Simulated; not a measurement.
## B2Pd (hypothetical, Fm-3m): phonons against volume

Wanted: mode Grüneisen parameters of B2Pd (hypothetical) and a free-energy fit over volumes. The crystal structure is hypothetical: it was made by swapping elements on a known structure type.

Main program and level: unnamed code; DFT PBE, scalar-relativistic, plane waves, PAW.

This is a report of a sequence of runs, with most program output left out.

## (1) The starting structure

Symmetry: Fm-3m, No. 225, cubic system. The conventional cell has a = 5.225 Å, b = 5.225 Å, c = 5.225 Å, α = 90.00°, β = 90.00°, γ = 90.00°. B has 4 Pd at 2.26 Å nearest. Nearest to Pd lie 8 B at 2.26 Å. Farther neighbours are not listed.

## (2) Probe on a coarse mesh

A cheap single point shows whether the cell is a metal or an insulator and how far it is from rest; that sets the k-mesh and the occupations of what follows.

File input.yaml:

```yaml
crystal:
  lattice:
    - [0.0, 2.61259, 2.61259]
    - [2.61259, 0.0, 2.61259]
    - [2.61259, 2.61259, 0.0]
  atoms:
    - { symbol: B, position: [0.25, 0.25, 0.25] }
    - { symbol: B, position: [0.75, 0.75, 0.75] }
    - { symbol: Pd, position: [0.0, 0.0, 0.0] }
kpoints:
  mp_grid: { grid: [6, 6, 6] }
hamiltonian:
  xc: pbe
scf:
  occupations: { method: gaussian, width: 0.1 }
output:
  forces: true
  stress: true
  eigenvalues: true
```

The run is started by

```console
> dft run input.yaml --threads 4 --pin off --max-ram 8192MiB --backend cpu --events-out ev --progress --plain --runs-dir out
```

Run time: 0.82 s. Hardware: 4 threads of Arm Neoverse V2, shared host; peak memory 0.27 GiB; 1.3 s of CPU time.

This step gave:

| Quantity | Value |
| --- | --- |
| pressure | -17.05 GPa |
| volume per atom | 11.89 Å³ |
| gap on the k-mesh | 0 eV |

The start is under -17 GPa at this level and looks like a metal on this mesh.

## (3) A loose first relaxation

The start is far from rest, so a relaxation with loose thresholds first brings it near the minimum.

Edit input.yaml of step 2 so:

```diff
@@ -19 +19,6 @@
   eigenvalues: true
+relax:
+  adjacent_minimum: "off"
+  f_tol: 0.05
+  max_steps: 80
+  cell: { stress_tol: 0.5 }
```

It took 0.82 s on 4 threads; peak memory 0.29 GiB.

Relaxation path:

| step | energy less that of the first step (eV) | largest force component (eV/Å) | pressure (GPa) | volume (Å³) |
| --- | --- | --- | --- | --- |
| 1 | 0.0000 | 0.0000 | -17.05 | 35.67 |
| 2 | -0.2132 | 0.0000 | 0.35 | 32.04 |
| 3* | -0.2104 | 0.0000 | 0.35 | 32.04 |

Relaxation steps marked * repeat the geometry before them on a plane-wave basis chosen anew for their cell, so energy and pressure can jump there.

Forces are held to the 48 operations that the run works with; a distortion that breaks them can't arise in this run.

| conventional cell, symmetrised | before | after | change |
| --- | --- | --- | --- |
| a (Å) | 5.225 | 5.042 | -3.5 % |
| b (Å) | 5.225 | 5.042 | -3.5 % |
| c (Å) | 5.225 | 5.042 | -3.5 % |
| volume (Å³/atom) | 11.89 | 10.68 | -10.2 % |

The relaxed structure:

```
B Pd
1.0
     0.00000    2.52078    2.52078
     2.52078    0.00000    2.52078
     2.52078    2.52078    0.00000
B Pd
2 1
Direct
  0.25000 0.25000 0.25000
  0.75000 0.75000 0.75000
  0.00000 0.00000 0.00000
```

This step gave:

| Quantity | Value |
| --- | --- |
| pressure | 0.3492 GPa |
| volume per atom | 10.68 Å³ |

The relaxation ends with a pressure of 0.35 GPa.

## (4) Relaxation

Phonons are second derivatives about a minimum, so cell and atoms are relaxed first, inside the symmetry of the start.

File input.yaml:

```yaml
crystal:
  lattice:
    - [0.0, 2.5207816441, 2.5207816441]
    - [2.5207816441, 0.0, 2.5207816441]
    - [2.5207816441, 2.5207816441, 0.0]
  atoms:
    - { symbol: B, position: [0.25, 0.25, 0.25] }
    - { symbol: B, position: [0.75, 0.75, 0.75] }
    - { symbol: Pd, position: [0.0, 0.0, 0.0] }
kpoints:
  mp_grid: { grid: [14, 14, 14] }
hamiltonian:
  xc: pbe
scf:
  occupations: { method: gaussian, width: 0.1 }
output:
  forces: true
  stress: true
  eigenvalues: true
  write_density: true
  write_potential: true
  elf: true
  volumetric_format: npy
relax:
  adjacent_minimum: "off"
  f_tol: 0.005
  max_steps: 80
  cell: { stress_tol: 0.05 }
```

Wall time 2.8 s (4 threads); peak memory 0.36 GiB; 9.9 s of CPU time.

Little changed from the start: no atom moved by 0.005 Å and no cell edge by 0.1 %.

Numbers from this step:

| Quantity | Value |
| --- | --- |
| pressure | 4.33e-4 GPa |
| volume per atom | 10.70 Å³ |

ELF in the ac plane of a cell with a along [110], b along [-110] and c along [001] of the cube at fractional y = 0.000, with atoms of B and Pd within 0.2 Å of it. It is the smooth field of the valence electrons, not physical close to the nuclei.

Values, 8 rows by 16 columns, each cell a mean:
```
0.48 0.42 0.38 0.57 0.58 0.46 0.38 0.46 0.48 0.42 0.38 0.57 0.58 0.46 0.38 0.46
0.31 0.34 0.60 0.34 0.21 0.57 0.43 0.30 0.31 0.34 0.60 0.34 0.21 0.57 0.43 0.30
0.13 0.26 0.46 0.35 0.31 0.47 0.34 0.16 0.13 0.26 0.46 0.35 0.31 0.47 0.34 0.16
0.02 0.08 0.28 0.50 0.54 0.37 0.14 0.03 0.02 0.08 0.28 0.50 0.54 0.37 0.14 0.03
0.04 0.11 0.33 0.53 0.56 0.41 0.18 0.05 0.04 0.11 0.33 0.53 0.56 0.41 0.18 0.05
0.17 0.30 0.51 0.27 0.17 0.45 0.40 0.20 0.17 0.30 0.51 0.27 0.17 0.45 0.40 0.20
0.39 0.35 0.57 0.45 0.35 0.62 0.40 0.36 0.39 0.35 0.57 0.45 0.35 0.62 0.40 0.36
0.41 0.44 0.34 0.50 0.55 0.38 0.39 0.46 0.41 0.44 0.34 0.50 0.55 0.38 0.39 0.46
```
Columns run along a (7.1 Å), rows up along c (5.0 Å), edges of the conventional cell, whose origin can differ from the input's. Atoms in or near the plane, at fractional coordinates: B at (0.25, 0.25), B at (0.75, 0.25), B at (0.25, 0.75), B at (0.75, 0.75), Pd at (0.00, 0.00), Pd at (0.50, 0.00).

Valence density in the ac plane of a cell with a along [110], b along [-110] and c along [001] of the cube at fractional y = 0.000, with atoms of B and Pd within 0.2 Å of it. It is the smooth field of the valence electrons, not physical close to the nuclei.

Ten steps, logarithmic in the rise over the least value, from '0' (0 e/Å³) to '9' (13 e/Å³), each cell a mean:
```
98532224799853222479
76433333577643333357
43333333344333333334
12233232211223323221
01123332100112333210
00122321000012232100
00012211000001221100
00012221000001222100
00123321100012332110
11233332111123333211
22233233222223323322
64333333456433333345
97433333689743333368
99632224799963222479
```
Columns run along a (7.1 Å), rows up along c (5.0 Å), edges of the conventional cell, whose origin can differ from the input's. Atoms in or near the plane, at fractional coordinates: B at (0.25, 0.25), B at (0.75, 0.25), B at (0.25, 0.75), B at (0.75, 0.75), Pd at (0.00, 0.00), Pd at (0.50, 0.00).

Electrostatic potential energy in the ac plane of a cell with a along [110], b along [-110] and c along [001] of the cube at fractional y = 0.000, with atoms of B and Pd within 0.2 Å of it. With pseudopotentials it is smooth inside the atoms' cores, unlike the true potential.

Values in eV, 8 rows by 16 columns, each cell a mean:
```
-42 -20   6   8   6   9  -8 -36 -42 -20   6   8   6   9  -8 -36
  4   9   3 -31 -41  -8   9   5   4   9   3 -31 -41  -8   9   5
 17  16   8 -20 -28  -1  14  16  17  16   8 -20 -28  -1  14  16
 18  17  16  13  12  15  17  18  18  17  16  13  12  15  17  18
 18  17  14   9   7  13  16  18  18  17  14   9   7  13  16  18
 16  15   5 -31 -41  -7  13  16  16  15   5 -31 -41  -7  13  16
 -7   3   5 -21 -28  -2   6  -4  -7   3   5 -21 -28  -2   6  -4
-50 -27   5  12  12  10 -13 -44 -50 -27   5  12  12  10 -13 -44
```
Columns run along a (7.1 Å; values clipped at the 3rd and 97th percentile), rows up along c (5.0 Å), edges of the conventional cell, whose origin can differ from the input's. Atoms in or near the plane, at fractional coordinates: B at (0.25, 0.25), B at (0.75, 0.25), B at (0.25, 0.75), B at (0.75, 0.75), Pd at (0.00, 0.00), Pd at (0.50, 0.00).

## (5) Tight relaxation

The relaxation is repeated with tighter thresholds on force and stress, since phonons are sensitive to what is left; a change of mesh or smearing in the input moves the cell too.

File input.yaml:

```yaml
crystal:
  lattice:
    - [0.0, 2.5226448839, 2.5226448839]
    - [2.5226448839, 0.0, 2.5226448839]
    - [2.5226448839, 2.5226448839, 0.0]
  atoms:
    - { symbol: B, position: [0.25, 0.25, 0.25] }
    - { symbol: B, position: [0.75, 0.75, 0.75] }
    - { symbol: Pd, position: [0.0, 0.0, 0.0] }
kpoints:
  mp_grid: { grid: [16, 16, 16] }
hamiltonian:
  xc: pbe
scf:
  occupations: { method: methfessel_paxton, width: 0.15 }
output:
  forces: true
  stress: true
  eigenvalues: true
relax:
  adjacent_minimum: "off"
  f_tol: 0.001
  max_steps: 60
  cell: { stress_tol: 0.01 }
```

Elapsed: 2.9 s, on 4 threads; peak memory 0.36 GiB; 10 s of CPU time.

Little changed from the start: no atom moved by 0.005 Å and no cell edge by 0.1 %.

This step gave:

```
pressure : 0.004388 GPa
```

The residual pressure is 0.0044 GPa, small enough for phonons.

## (6) Phonons, V/V0 1

The same q-mesh and k-mesh are kept at every volume, so that much of their error can cancel in the differences.

File input.yaml:

```yaml
crystal:
  lattice:
    - [0.0, 2.5227695204, 2.5227695204]
    - [2.5227695204, 0.0, 2.5227695204]
    - [2.5227695204, 2.5227695204, 0.0]
  atoms:
    - { symbol: B, position: [0.25, 0.25, 0.25] }
    - { symbol: B, position: [0.75, 0.75, 0.75] }
    - { symbol: Pd, position: [0.0, 0.0, 0.0] }
kpoints:
  mp_grid: { grid: [16, 16, 16] }
hamiltonian:
  xc: pbe
scf:
  occupations: { method: methfessel_paxton, width: 0.15 }
output:
  eigenvalues: true
phonons:
  method: dfpt
  qmesh: [4, 4, 4]
  temperatures: { t_max: 1000, t_step: 50 }
  qpath:
    path:
      - [[0.0, 0.0, 0.0], [0.5, 0.0, 0.5], [0.625, 0.25, 0.625]]
      - [[0.375, 0.375, 0.75], [0.0, 0.0, 0.0], [0.5, 0.5, 0.5], [0.5, 0.25, 0.75], [0.5, 0.0, 0.5]]
    npoints: 10
```

Run time: 6.6 min. Hardware: 4 threads; peak memory 4.6 GiB; 25 min of CPU time.

Numbers from this step:

| Property | Result |
| --- | --- |
| lowest frequency on the path | -288.0 cm⁻¹ |
| point group | m-3m |
| highest frequency | 465.9 cm⁻¹ |

No LO-TO term. Phonon branches along the path, in cm⁻¹:

| point | branch 1 | branch 2 | branch 3 | branch 4 | branch 5 | branch 6 | branch 7 | branch 8 | branch 9 |
| --- | --- | --- | --- | --- | --- | --- | --- | --- | --- |
| Γ | 0 | 0 | 0 | 202 | 202 | 202 | 365 | 365 | 365 |
| halfway | -192 | -192 | 110 | 256 | 293 | 293 | 309 | 404 | 404 |
| X | -200 | -200 | 162 | 262 | 304 | 304 | 385 | 445 | 445 |
| halfway | -233 | -194 | 152 | 284 | 304 | 309 | 365 | 440 | 450 |
| U | -251 | -181 | 120 | 301 | 306 | 336 | 339 | 430 | 451 |
| jump to K | -251 | -181 | 120 | 301 | 306 | 336 | 339 | 430 | 451 |
| halfway | -171 | -140 | -116 | 281 | 287 | 289 | 341 | 402 | 403 |
| Γ | 0 | 0 | 0 | 202 | 202 | 202 | 365 | 365 | 365 |
| halfway | -183 | -128 | -128 | 255 | 255 | 268 | 366 | 366 | 399 |
| L | -123 | -123 | -121 | 317 | 343 | 343 | 369 | 369 | 432 |
| halfway | -236 | -94 | -84 | 304 | 310 | 320 | 378 | 393 | 443 |
| W | -288 | 64 | 64 | 304 | 331 | 338 | 382 | 382 | 466 |
| halfway | -260 | -163 | 144 | 296 | 308 | 319 | 355 | 432 | 456 |
| X | -200 | -200 | 162 | 262 | 304 | 304 | 385 | 445 | 445 |

Tetrahedra on 24 24 24, mean over bins of 10 cm⁻¹. Table of phonon density of states by wavenumber; read off at these points:

| wavenumber (cm⁻¹) | phonon density of states (1/cm⁻¹/cell) |
| --- | --- |
| -285 | 0.00178 |
| -265 | 0.00609 |
| -245 | 0.00911 |
| -225 | 0.00797 |
| -205 | 0.00933 |
| -185 | 0.0204 |
| -165 | 0.0159 |
| -145 | 0.0155 |
| -125 | 0.0116 |
| -105 | 0.00822 |
| -85 | 0.00618 |
| -65 | 0.00416 |
| -45 | 0.00281 |
| -25 | 0.00213 |
| -5 | 0.00194 |
| 15 | 0.00188 |
| 35 | 0.00206 |
| 55 | 0.00279 |
| 75 | 0.00422 |
| 105 | 0.00527 |
| 125 | 0.00531 |
| 145 | 0.00385 |
| 165 | 1.3e-4 |
| 185 | 3.6e-4 |
| 205 | 0.00191 |
| 225 | 0.00248 |
| 245 | 0.00407 |
| 265 | 0.0105 |
| 285 | 0.0273 |
| 305 | 0.0879 |
| 325 | 0.0413 |
| 345 | 0.023 |
| 365 | 0.0188 |
| 385 | 0.0161 |
| 395 | 0.0302 |
| 405 | 0.0295 |
| 425 | 0.0263 |
| 445 | 0.0197 |
| 465 | 0.00249 |

The modes has structure finer than the step of the table below, so its rows give means over 25 cm⁻¹, whole bins alone (the curve runs from -297 to 489 cm⁻¹). Peaks (cm⁻¹: height): B -183.1: 0.00853, 306.2: 0.0469, 405.1: 0.0282; Pd -178.1: 0.0114, 108.5: 0.00556, 301.3: 0.0278.

Phonopy on the run's constants, 19x19x19 mesh, Gaussian sigma 5.6 cm⁻¹. Table of modes by wavenumber; means over each step; values in 1/cm⁻¹/cell:

| wavenumber (cm⁻¹) | B | Pd |
| --- | --- | --- |
| -275 | 0.00233 | 0.00196 |
| -250 | 0.00432 | 0.00404 |
| -225 | 0.00388 | 0.00417 |
| -200 | 0.00551 | 0.00686 |
| -175 | 0.00743 | 0.0105 |
| -150 | 0.00520 | 0.00957 |
| -125 | 0.00335 | 0.00833 |
| -100 | 0.00198 | 0.00597 |
| -75 | 0.00121 | 0.00436 |
| -50 | 6.5e-4 | 0.00267 |
| -25 | 3.2e-4 | 0.00147 |
| 0 | 1.0e-4 | 5.1e-4 |
| 25 | 3.6e-4 | 0.00182 |
| 50 | 4.1e-4 | 0.00240 |
| 75 | 5.6e-4 | 0.00398 |
| 100 | 4.5e-4 | 0.00469 |
| 125 | 2.4e-4 | 0.00499 |
| 150 | 4.2e-5 | 0.00292 |
| 175 | 1.7e-4 | 1.4e-4 |
| 200 | 0.00158 | 5.2e-5 |
| 225 | 0.00232 | 2.9e-4 |
| 250 | 0.00449 | 0.00119 |
| 275 | 0.0134 | 0.00478 |
| 300 | 0.0379 | 0.0199 |
| 325 | 0.0322 | 0.00786 |
| 350 | 0.0205 | 0.00177 |
| 375 | 0.0193 | 0.00120 |
| 400 | 0.0263 | 8.1e-4 |
| 425 | 0.0265 | 4.7e-4 |
| 450 | 0.0157 | 2.0e-4 |
| 475 | 0.00119 | 3.3e-6 |

No LO-TO term. Modes at Γ, with each element's share of the kinetic energy:

| mode | frequency (cm⁻¹) | symmetry | B % | Pd % |
| --- | --- | --- | --- | --- |
| 1 | 0.0 | T1u | 17 | 83 |
| 2 | 0.0 | T1u | 17 | 83 |
| 3 | 0.0 | T1u | 17 | 83 |
| 4 | 202.5 | T2g | 100 | 0 |
| 5 | 202.5 | T2g | 100 | 0 |
| 6 | 202.5 | T2g | 100 | 0 |
| 7 | 365.1 | T1u | 83 | 17 |
| 8 | 365.1 | T1u | 83 | 17 |
| 9 | 365.1 | T1u | 83 | 17 |

Displacements in mode 5 (202.5 cm⁻¹), the largest set to 1:
```
B1   1.00 -0.02  0.09
B2  -1.00  0.02 -0.09
Pd3  0.00  0.00  0.00
```

Displacements in mode 9 (365.1 cm⁻¹), the largest set to 1:
```
B1   1.00  0.00  0.00
B2   1.00  0.00  0.00
Pd3 -0.20  0.00  0.00
```

The lowest solved frequency is -288 cm⁻¹, so the cell is unstable here and gives no valid free energy.

## (7) Single point at a scaled cell, V/V0 1.015

Symmetry fixes every atom, so a single point at the scaled cell gives the energy and pressure of this member.

The cell differs from the one that the last finished run ended in (a 3.568 → 3.585 Å, b 3.568 → 3.585 Å, c 3.568 → 3.585 Å).

input.yaml, the sections that differ from step 6:

```yaml
crystal:
  lattice:
    - [0.0, 2.5353208192, 2.5353208192]
    - [2.5353208192, 0.0, 2.5353208192]
    - [2.5353208192, 2.5353208192, 0.0]
  atoms:
    - { symbol: B, position: [0.25, 0.25, 0.25] }
    - { symbol: B, position: [0.75, 0.75, 0.75] }
    - { symbol: Pd, position: [0.0, 0.0, 0.0] }
output:
  forces: true
  stress: true
  eigenvalues: true
  write_density: true
  write_potential: true
  elf: true
  volumetric_format: npy
# kpoints, hamiltonian, scf: as in step 6
# phonons: removed
```

Wall time 1.7 s (4 threads); peak memory 0.35 GiB.

This step gave:

```
pressure        : -2.953 GPa
volume per atom : 10.86 Å³
```

Electrostatic potential energy in the ac plane of a cell with a along [110], b along [-110] and c along [001] of the cube at fractional y = 0.000, with atoms of B and Pd within 0.2 Å of it. With pseudopotentials it is smooth inside the atoms' cores, unlike the true potential.

Ten even steps from '_' (-53 eV) to '@' (18 eV), each cell a mean:
```
__::**%%@@@@@@##==____::**%%@@@@@@##==__
--++##%%##**##%%**==--++##%%##**##%%**==
##%%%%**::..==%%%%%%##%%%%**::..==%%%%%%
@@@@@@**..__--%%@@@@@@@@@@**..__--%%@@@@
@@@@@@##==--**%%@@@@@@@@@@##==--**%%@@@@
@@@@@@@@%%%%%%@@@@@@@@@@@@@@%%%%%%@@@@@@
@@@@@@@@@@@@@@@@@@@@@@@@@@@@@@@@@@@@@@@@
@@@@@@@@@@@@@@@@@@@@@@@@@@@@@@@@@@@@@@@@
@@@@@@%%##**%%@@@@@@@@@@@@%%##**%%@@@@@@
@@@@@@##::..==%%@@@@@@@@@@##::..==%%@@@@
@@@@%%**..__--%%@@@@@@@@%%**..__--%%@@@@
**##%%##==--**%%%%****##%%##==--**%%%%**
..--##%%%%%%%%%%++::..--##%%%%%%%%%%++::
__..++%%@@@@@@##--____..++%%@@@@@@##--__
```
Columns run along a (7.2 Å; values clipped at the 3rd and 97th percentile), rows up along c (5.1 Å), edges of the conventional cell, whose origin can differ from the input's. Atoms in or near the plane, at fractional coordinates: B at (0.25, 0.25), B at (0.75, 0.25), B at (0.25, 0.75), B at (0.75, 0.75), Pd at (0.00, 0.00), Pd at (0.50, 0.00).

ELF in the ac plane of a cell with a along [110], b along [-110] and c along [001] of the cube at fractional y = 0.000, with atoms of B and Pd within 0.2 Å of it. It is the smooth field of the valence electrons, not physical close to the nuclei.

Ten even steps from '0' (0.01) to '9' (0.64), each cell a mean:
```
67558865666755886566
76589896577658989657
44794289544479428954
24771058532477105853
12575576311257557631
01368974100136897410
00147763000014776300
00258863100025886310
01478875210147887521
23673257422367325742
34782069533478206953
65697598456569759845
76579985677657998567
57547754765754775476
```
Columns run along a (7.2 Å), rows up along c (5.1 Å), edges of the conventional cell, whose origin can differ from the input's. Atoms in or near the plane, at fractional coordinates: B at (0.25, 0.25), B at (0.75, 0.25), B at (0.25, 0.75), B at (0.75, 0.75), Pd at (0.00, 0.00), Pd at (0.50, 0.00).

Valence density in the ac plane of a cell with a along [110], b along [-110] and c along [001] of the cube at fractional y = 0.000, with atoms of B and Pd within 0.2 Å of it. It is the smooth field of the valence electrons, not physical close to the nuclei.

Values in e/Å³, 8 rows by 16 columns, each cell a mean:
```
 9  3  1  0  0  1  2  7  9  3  1  0  0  1  2  7
 1  1  1  1  0  1  0  1  1  1  1  1  0  1  0  1
 0  0  0  1  1  0  0  0  0  0  0  1  1  0  0  0
 0  0  0  0  0  0  0  0  0  0  0  0  0  0  0  0
 0  0  0  0  0  0  0  0  0  0  0  0  0  0  0  0
 0  0  0  1  0  0  0  0  0  0  0  1  0  0  0  0
 2  1  1  1  1  1  1  2  2  1  1  1  1  1  1  2
11  5  1  0  0  0  2  9 11  5  1  0  0  0  2  9
```
Columns run along a (7.2 Å), rows up along c (5.1 Å), edges of the conventional cell, whose origin can differ from the input's. Atoms in or near the plane, at fractional coordinates: B at (0.25, 0.25), B at (0.75, 0.25), B at (0.25, 0.75), B at (0.75, 0.75), Pd at (0.00, 0.00), Pd at (0.50, 0.00).

## (8) Phonons, V/V0 1.015

input.yaml, the sections that differ from step 7:

```yaml
output:
  eigenvalues: true
phonons:
  method: dfpt
  qmesh: [4, 4, 4]
  temperatures: { t_max: 1000, t_step: 50 }
  qpath:
    path:
      - [[0.0, 0.0, 0.0], [0.5, 0.0, 0.5], [0.625, 0.25, 0.625]]
      - [[0.375, 0.375, 0.75], [0.0, 0.0, 0.0], [0.5, 0.5, 0.5], [0.5, 0.25, 0.75], [0.5, 0.0, 0.5]]
    npoints: 10
# crystal, kpoints, hamiltonian, scf: as in step 7
```

Run time: 6.6 min. Hardware: 4 threads; peak memory 4.4 GiB; 25 min of CPU time.

No LO-TO term. Phonon branches along the path, in cm⁻¹:

| point | branch 1 | branch 2 | branch 3 | branch 4 | branch 5 | branch 6 | branch 7 | branch 8 | branch 9 |
| --- | --- | --- | --- | --- | --- | --- | --- | --- | --- |
| Γ | 0 | 0 | 0 | 179 | 179 | 179 | 351 | 351 | 351 |
| halfway | -192 | -192 | 106 | 240 | 276 | 276 | 293 | 390 | 390 |
| X | -198 | -198 | 157 | 246 | 286 | 286 | 373 | 431 | 431 |
| halfway | -231 | -192 | 147 | 269 | 286 | 291 | 353 | 427 | 437 |
| U | -249 | -178 | 117 | 285 | 288 | 320 | 327 | 416 | 438 |
| jump to K | -249 | -178 | 117 | 285 | 288 | 320 | 327 | 416 | 438 |
| halfway | -170 | -142 | -114 | 265 | 271 | 273 | 325 | 388 | 390 |
| Γ | 0 | 0 | 0 | 179 | 179 | 179 | 351 | 351 | 351 |
| halfway | -185 | -128 | -128 | 238 | 238 | 252 | 352 | 352 | 385 |
| L | -119 | -119 | -117 | 302 | 327 | 327 | 355 | 355 | 417 |
| halfway | -234 | -92 | -82 | 288 | 294 | 306 | 364 | 378 | 429 |
| W | -285 | 65 | 65 | 288 | 315 | 327 | 366 | 366 | 453 |
| halfway | -258 | -160 | 139 | 281 | 290 | 301 | 343 | 418 | 443 |
| X | -198 | -198 | 157 | 246 | 286 | 286 | 373 | 431 | 431 |

The lowest solved frequency is -285 cm⁻¹, so the cell is unstable here and gives no valid free energy. The highest zone-centre mode (no LO–TO term) moved by -3.9 % for a volume change of +1.5 %.

## (9) A cell at another volume, V/V0 0.985

The cell differs from the one that the last finished run ended in (a 3.585 → 3.550 Å, b 3.585 → 3.550 Å, c 3.585 → 3.550 Å).

input.yaml, the sections that differ from step 8:

```yaml
crystal:
  lattice:
    - [0.0, 2.5100920727, 2.5100920727]
    - [2.5100920727, 0.0, 2.5100920727]
    - [2.5100920727, 2.5100920727, 0.0]
  atoms:
    - { symbol: B, position: [0.25, 0.25, 0.25] }
    - { symbol: B, position: [0.75, 0.75, 0.75] }
    - { symbol: Pd, position: [0.0, 0.0, 0.0] }
output:
  forces: true
  stress: true
  eigenvalues: true
# kpoints, hamiltonian, scf: as in step 8
# phonons: removed
```

Run time: 0.9 s. Hardware: 4 threads; peak memory 0.35 GiB; 3 s of CPU time.

The run ends at a pressure of 3.22 GPa.

(Part 1 of 2 ends here.)

[Logs are printed without paths, hosts, clocks, repeated set-up lines and the standing remarks that a program may print on its own settings, such as how far it seeks lower states.]

[Hosts, paths, dates, database ids (printed as entryN), source tags and the programs' standing remarks are cut or masked in the printed files.]

[A step with changed settings may run another functional than the one named; its input shows which.]

[Of the runs on displaced cells, only some may be shown.]
